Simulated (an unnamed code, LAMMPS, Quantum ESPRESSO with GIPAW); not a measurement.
# 29Si and 7Li NMR of a model of silicate glass, part 3 of 3

LAMMPS, the unnamed code and Quantum ESPRESSO with GIPAW; PBEsol.

So far. Step 3 (Electric field gradients): Electrostatic potential energy in the ac plane at fractional y = 0.801, with atoms of Si and Li and O within 0.2 Å of it. With pseudopotentials it is smooth inside the atoms' cores, unlike the true potential.

### 5. GIPAW: job nmr

Level of this step: DFT, PBEsol, plane-wave PAW (pslibrary 1.0.0 recipes), scalar-relativistic, GIPAW shieldings (Quantum ESPRESSO with GIPAW).

A weak, long-wave magnetic field induces currents, and the field that they make at each nucleus is its shielding.

nmr.in reads:

```
&inputgipaw
  job = 'nmr'
  prefix = 'x'
  tmp_dir = './tmp/'
  restart_mode = 'from_scratch'
  verbosity = 'low'
  q_gipaw = 0.01
  spline_ps = .true.
  conv_threshold = 1.0d-12
  use_nmr_macroscopic_shape = .false.
  pawproj(1) = .true.
  pawproj(2) = .true.
  pawproj(3) = .true.
  pawproj(4) = .true.
/
```

On the command line:

```
mpirun -np 4 gipaw.x -in nmr.in > nmr.out
```

The log of the run:

```text
[banner, memory and clock lines left out]
[a note of our patched build left out]

     Parallelizing q-star over 1 images

     IMPORTANT: XC functional enforced from input :
     Exchange-correlation= PBESOL
                           (   1   4  10   8   0   0   0)
     Any further DFT definition will be discarded
     Please, verify this is what you really want

     In Ba.pbesol-spn-kjpaw_psl.1.0.0-gipaw.UPF the largest augmentation function (projectors 4 and 5, L = 2) is 20.3 times
     as large as its charge; the limit is 4.5
     Functions over the limit replaced by smooth ones with the moment of the charge, as in the saved run: 4

     Check: negative core charge=   -0.000003
[...]
projs nearly linearly dependent: l=0  n1,n2= 1, 2  s=  0.99040722
[...]
alpha_pv=     84.3314 eV

     spline_ps is .false., expect some extrapolation errors

     q-space interpolation up to    60.00 Rydberg

     GIPAW job: nmr
     NMR macroscopic correction: no
[...]
Computing the magnetic susceptibility     isolve=0    ethr=  0.1000E-11
     Starting from scratch
     k-point #    1 of     4      pool #  1
[...]
End of magnetic susceptibility calculation

     f-sum rule (1st term):
          -158.3650          0.0164          0.0165
             0.0168       -158.3462          0.0070
             0.0171          0.0067       -158.3485

     f-sum rule (2nd term):
            -1.6363         -0.0140         -0.0135
            -0.0138         -1.6445         -0.0041
            -0.0134         -0.0038         -1.6553

     f-sum rule (should be  -160.0291):
          -160.0013          0.0025          0.0030
             0.0030       -159.9907          0.0029
             0.0037          0.0029       -160.0038

[... susceptibilities left out ...]
     Contributions to the NMR chemical shifts: -------------------------------

     Macroscopic shape contribution in ppm:                    0.00
             0.0000          0.0000          0.0000
             0.0000          0.0000          0.0000
             0.0000          0.0000          0.0000

     Core contribution in ppm:

     Atom  1  Si  pos: (  0.226003  0.369218  0.334689)  core sigma:         836.91
     Atom  2  Si  pos: (  0.088835  0.736411  0.347552)  core sigma:         836.91
     Atom  3  Si  pos: (  0.090322  0.846824  0.909019)  core sigma:         836.91
     Atom  4  Si  pos: (  0.749917  0.062856  0.476754)  core sigma:         836.91
     Atom  5  Si  pos: (  0.545433  0.488883  0.979730)  core sigma:         836.91
     Atom  6  Ba  pos: (  0.669754  0.491018  0.455770)  core sigma:        6128.20
     Atom  7  Ba  pos: (  0.993595  0.316888  1.018242)  core sigma:        6128.20
     Atom  8  Ba  pos: (  0.471106  0.954324  0.184887)  core sigma:        6128.20
     Atom  9  Li  pos: (  0.800459  0.725751  0.886010)  core sigma:           0.00
     Atom 10  Li  pos: (  0.418697  0.845423  0.686789)  core sigma:           0.00
     Atom 11  Li  pos: (  0.112037  0.060515  0.521630)  core sigma:           0.00
     Atom 12  Li  pos: (  0.394906  0.181833  0.701510)  core sigma:           0.00
     Atom 13  Li  pos: (  0.710136  0.118761  0.794728)  core sigma:           0.00
     Atom 14  Li  pos: (  0.267244  0.574114  0.673421)  core sigma:           0.00
     Atom 15  O   pos: (  0.231526  0.994580  0.810343)  core sigma:         270.50
     Atom 16  O   pos: (  0.325294  0.364073  0.532442)  core sigma:         270.50
     Atom 17  O   pos: (  0.505601  0.630828  0.810160)  core sigma:         270.50
     Atom 18  O   pos: (  0.127291  0.805445  0.138719)  core sigma:         270.50
     Atom 19  O   pos: (  0.266150  0.783789  0.470245)  core sigma:         270.50
[...]
Atom 30  O   pos: (  0.354283  0.473477  0.179140)  core sigma:         270.50

     Bare contribution in ppm:

[...]
Atom  6  Ba  pos: (  0.669754  0.491018  0.455770)  Total sigma:        5065.59
[...]
Ba      6    anisotropy:    180.09    eta:    0.5096
[...]
Atom  7  Ba  pos: (  0.993595  0.316888  1.018242)  Total sigma:        4960.67
[...]
Ba      7    anisotropy:   -326.10    eta:    0.8010
[...]
Atom  8  Ba  pos: (  0.471106  0.954324  0.184887)  Total sigma:        5090.42
[...]
Ba      8    anisotropy:    222.56    eta:    0.5225
[...]
Atom  9  Li  pos: (  0.800459  0.725751  0.886010)  Total sigma:          78.71
[...]
Li      9    anisotropy:      7.95    eta:    0.2535
[...]
Atom 10  Li  pos: (  0.418697  0.845423  0.686789)  Total sigma:          78.62
[...]
Li     10    anisotropy:     -4.04    eta:    0.8936
[...]
Atom 11  Li  pos: (  0.112037  0.060515  0.521630)  Total sigma:          79.26
[...]
Li     11    anisotropy:     -6.89    eta:    0.6311
[...]
Atom 12  Li  pos: (  0.394906  0.181833  0.701510)  Total sigma:          78.50
[...]
Li     12    anisotropy:      3.30    eta:    0.4678
[...]
Atom 13  Li  pos: (  0.710136  0.118761  0.794728)  Total sigma:          77.28
[...]
Li     13    anisotropy:     -7.37    eta:    0.1724
[...]
Atom 14  Li  pos: (  0.267244  0.574114  0.673421)  Total sigma:          78.16
[...]
Li     14    anisotropy:     10.10    eta:    0.2885
[...]
Atom 15  O   pos: (  0.231526  0.994580  0.810343)  Total sigma:         159.05
[...]
O      15    anisotropy:    -27.94    eta:    0.8044
[...]
Atom 16  O   pos: (  0.325294  0.364073  0.532442)  Total sigma:         150.03
[...]
O      16    anisotropy:     47.16    eta:    0.0711
[...]
Atom 17  O   pos: (  0.505601  0.630828  0.810160)  Total sigma:         160.31
[...]
O      17    anisotropy:    -48.37    eta:    0.7838
[...]
Atom 18  O   pos: (  0.127291  0.805445  0.138719)  Total sigma:         156.03
[...]
O      18    anisotropy:     32.45    eta:    0.3507
[...]
Atom 19  O   pos: (  0.266150  0.783789  0.470245)  Total sigma:         161.49
[...]
O      19    anisotropy:     31.26    eta:    0.4423
[...]
Atom 20  O   pos: (  0.043660  0.511985  0.344982)  Total sigma:         151.38
[...]
O      20    anisotropy:     25.80    eta:    0.8872
[...]
Atom 21  O   pos: (  1.071513  0.676243  0.875052)  Total sigma:         152.13
[...]
O      21    anisotropy:     67.99    eta:    0.6014
[...]
Atom 22  O   pos: (  0.687596  0.518453  0.088782)  Total sigma:          63.50
[...]
O      22    anisotropy:   -130.60    eta:    0.3728
[...]
Atom 23  O   pos: (  0.879622  0.963048  0.978183)  Total sigma:         131.54
[...]
O      23    anisotropy:     13.55    eta:    0.4668
[...]
Atom 24  O   pos: (  0.537532  0.276894  0.906257)  Total sigma:         140.27
[...]
O      24    anisotropy:     98.01    eta:    0.3537
[...]
Atom 25  O   pos: (  0.696923  0.165697  0.287586)  Total sigma:          23.86
[...]
O      25    anisotropy:    101.30    eta:    0.9639
[...]
Atom 26  O   pos: (  0.602749  1.003475  0.630379)  Total sigma:         172.15
[...]
O      26    anisotropy:    -37.19    eta:    0.8248
[...]
Atom 27  O   pos: (  0.164661  0.170212  0.263395)  Total sigma:          77.23
[...]
O      27    anisotropy:    -90.29    eta:    0.6272
[...]
Atom 28  O   pos: (  0.868585  0.202495  0.606369)  Total sigma:         123.49
[...]
O      28    anisotropy:    -53.13    eta:    0.7534
[...]
Atom 29  O   pos: (  0.892978  0.858722  0.475274)  Total sigma:         163.47
[...]
O      29    anisotropy:     54.77    eta:    0.2741
[...]
Atom 30  O   pos: (  0.354283  0.473477  0.179140)  Total sigma:         154.34
[...]
O      30    anisotropy:     35.49    eta:    0.6820
[...]
```

This build of gipaw.x prints that it isn't audited and that its numbers are no references by themselves.

The f-sum rule, a check on cutoff and mesh, is missed by at most 0.038 electrons on its diagonal, or 0.001 an atom.

### 6. Sites, surroundings and shifts

To read the numbers as a spectroscopist would, each atom is sorted by its first and second neighbours.

The shieldings hold no macroscopic shape term. Neighbours count within bond cut-offs, each next neighbour once, also across a shared edge; Qn counts bridges to any network cation, and angles are those at anions between two network cations; modifiers count anions within a fixed reach (Li 2.6, Na and Ca 3.0, Sr 3.2, Ba 3.4, K 3.45 Å to O), and bonds to H stay out of an anion's mean; (×n) marks like atoms. Qn is a tetrahedron with n bridging anions; a number in brackets is a coordination number. C_Q is for 7Li, 17O and 137Ba.

| atom | surroundings | further | mean bond (Å) | bridge angle (°) | σ_iso (ppm) | span (ppm) | C_Q (MHz) | η_Q |
| --- | --- | --- | --- | --- | --- | --- | --- | --- |
| Si1 | Q2 | next 2 Si | 1.639 | 132 | 396.7 | 108.6 | - | - |
| Si2 | Q3 | next 3 Si | 1.637 | 134 | 406.7 | 73.6 | - | - |
| Si3 | Q1 | next 1 Si | 1.647 | 143 | 393.8 | 88.7 | - | - |
| Si4 | Q1 | next 1 Si | 1.641 | 143 | 389.7 | 64.9 | - | - |
| Si5 | Q1 | next 1 Si | 1.645 | 147 | 397.0 | 74.9 | - | - |
| Ba6 | Ba[8] | - | 2.856 | - | 5066 | 211 | 48.5 | 0.90 |
| Ba7 | Ba[8] | - | 2.888 | - | 4961 | 413 | -65.5 | 0.66 |
| Ba8 | Ba[7] | - | 2.833 | - | 5090 | 261 | -105.6 | 0.25 |
| Li9 | Li[4] | - | 2.040 | - | 78.71 | 8.6 | -0.146 | 0.93 |
| Li10 | Li[4] | - | 1.916 | - | 78.62 | 5.2 | -0.141 | 0.43 |
| Li11 | Li[4] | - | 2.069 | - | 79.26 | 8.3 | -0.335 | 0.24 |
| Li12 | Li[4] | - | 1.955 | - | 78.50 | 3.8 | -0.079 | 0.83 |
| Li13 | Li[4] | - | 1.895 | - | 77.28 | 7.8 | 0.190 | 0.75 |
| Li14 | Li[4] | - | 1.977 | - | 78.16 | 11.1 | 0.281 | 0.57 |
| O15 | non-bridging Si-O | near 2 Ba, 3 Li | 1.653 | - | 159.0 | 35.4 | -3.37 | 0.16 |
| O16 | non-bridging Si-O | near 1 Ba, 2 Li | 1.612 | - | 150.0 | 48.3 | -2.65 | 0.40 |
| O17 | non-bridging Si-O | near 1 Ba, 3 Li | 1.636 | - | 160.3 | 61.0 | -2.77 | 0.30 |
| O18 | bridging Si-O-Si | near 1 Ba | 1.650 | 143 | 156.0 | 36.2 | -5.19 | 0.30 |
| O19 | non-bridging Si-O | near 1 Ba, 3 Li | 1.608 | - | 161.5 | 35.9 | -3.01 | 0.31 |
| O20 | bridging Si-O-Si | near 2 Ba | 1.678 | 117 | 151.4 | 33.4 | -4.12 | 0.82 |
| O21 | non-bridging Si-O | near 1 Ba, 2 Li | 1.623 | - | 152.1 | 81.6 | -3.26 | 0.15 |
| O22 | non-bridging Si-O | near 2 Ba, 1 Li | 1.634 | - | 63.5 | 146.8 | -2.68 | 0.41 |
| O23 | non-bridging Si-O | near 2 Ba, 2 Li | 1.638 | - | 131.5 | 15.7 | -3.17 | 0.36 |
| O24 | non-bridging Si-O | near 1 Ba, 2 Li | 1.635 | - | 140.3 | 109.6 | -2.91 | 0.56 |
| O25 | non-bridging Si-O | near 3 Ba | 1.615 | - | 23.9 | 133.9 | -2.35 | 0.07 |
| O26 | non-bridging Si-O | near 3 Li | 1.626 | - | 172.1 | 47.4 | -2.53 | 0.43 |
| O27 | non-bridging Si-O | near 2 Ba, 1 Li | 1.603 | - | 77.2 | 109.2 | -2.32 | 0.18 |
| O28 | non-bridging Si-O | near 2 Ba, 2 Li | 1.634 | - | 123.5 | 66.5 | -3.02 | 0.56 |
| O29 | bridging Si-O-Si | near 1 Ba | 1.667 | 143 | 163.5 | 59.8 | -4.93 | 0.50 |
| O30 | bridging Si-O-Si | near 1 Ba | 1.664 | 147 | 154.3 | 43.6 | -5.32 | 0.12 |

Gathered by surroundings (P_Q = |C_Q| (1 + η²/3)^½):

| nucleus | surroundings | atoms | scale | mean (ppm) | range (ppm) | mean P_Q (MHz) |
| --- | --- | --- | --- | --- | --- | --- |
| 29Si | Q1 | 3 | σ_iso | 393.5 | 389.7 to 397.0 | - |
| 29Si | Q2 | 1 | σ_iso | 396.7 | - | - |
| 29Si | Q3 | 1 | σ_iso | 406.7 | - | - |
| 7Li | Li[4] | 6 | σ_iso | 78.42 | 77.28 to 79.26 | 0.207 |
| 17O | non-bridging Si-O | 12 | σ_iso | 126.3 | 23.9 to 172.1 | 2.90 |
| 17O | bridging Si-O-Si | 4 | σ_iso | 156.3 | 151.4 to 163.5 | 5.07 |
| 137Ba | Ba[8] | 2 | σ_iso | 5013 | 4961 to 5066 | 62.40 |
| 137Ba | Ba[7] | 1 | σ_iso | 5090 | - | 106.65 |

### 7. Summary of results

| Item | Value |
| --- | --- |
| non-bridging anions per network cation | 2.40 |
| 29Si in Q1 | 3 atoms, mean σ_iso 393.5 ppm |
| 29Si in Q2 | 1 atom, mean σ_iso 396.7 ppm |
| 29Si in Q3 | 1 atom, mean σ_iso 406.7 ppm |
| 7Li, Li with 4 neighbours | 6 atoms, mean σ_iso 78.42 ppm, mean P_Q 0.21 MHz |
| 17O, non-bridging Si-O | 12 atoms, mean σ_iso 126.3 ppm, mean P_Q 2.90 MHz |
| 17O, bridging Si-O-Si | 4 atoms, mean σ_iso 156.3 ppm, mean P_Q 5.07 MHz |
| 137Ba, Ba with 8 neighbours | 2 atoms, mean σ_iso 5013 ppm, mean P_Q 62.40 MHz |
| 137Ba, Ba with 7 neighbours | 1 atom, mean σ_iso 5090 ppm, mean P_Q 106.65 MHz |

In words: The 30 atoms fall into 8 classes of surroundings; 29Si covers σ_iso 389.7 to 406.7 ppm over Q1, Q2 and Q3. The mean 29Si shift (read from the shieldings) falls with the number of bridging anions, by 3 to 10 ppm per bridge from Q1 to Q3, the order on which Qn assignments rest, though with so few atoms angles weigh in as well. Non-bridging oxygens have smaller couplings than bridging ones (mean P_Q 2.9 against 5.1 MHz), as their bonds to the modifiers are more ionic. Over the 6 sites of class Li[4], σ_iso rises with the mean bond length, by 0.075 ppm for each 0.01 Å (correlation +0.77; few points, so a rough guide). The cell shrank by 0.1 % in volume. The shares of structural units belong to this one small cell, cooled at 20 K/ps, and are not those of a real glass; strain and the lack of motion tend to raise C_Q of tetrahedral and modifier sites. In tests on four oxide crystals this set-up gave field gradients 4 to 9 % above those of a second PAW code at oxygen, and 6 % below at Al in corundum. Spin-orbit coupling is missing, which matters for the heavy atoms and their light neighbours. Semilocal functionals place the empty d states of Ba too low, which deshields neighbouring O and F too much. The k mesh (2×2×2, shifted) is coarse and was not converged for this cell.

[Banner, clock, file and message-heading lines were taken out of the pw.x and gipaw.x logs.]

[Logs are printed without paths, hosts, clocks, repeated set-up lines and the standing remarks that a program may print on its own settings, such as how far it seeks lower states.]

[Hosts, paths, dates, database ids (printed as entryN), source tags and the programs' standing remarks are cut or masked in the printed files.]

[Where a shifted k mesh is named, it is that of the shielding runs; field gradients and relaxations by the unnamed code can have run on the unshifted mesh.]

[This study's Quantum ESPRESSO runs used a patched development version (8.0dev).]
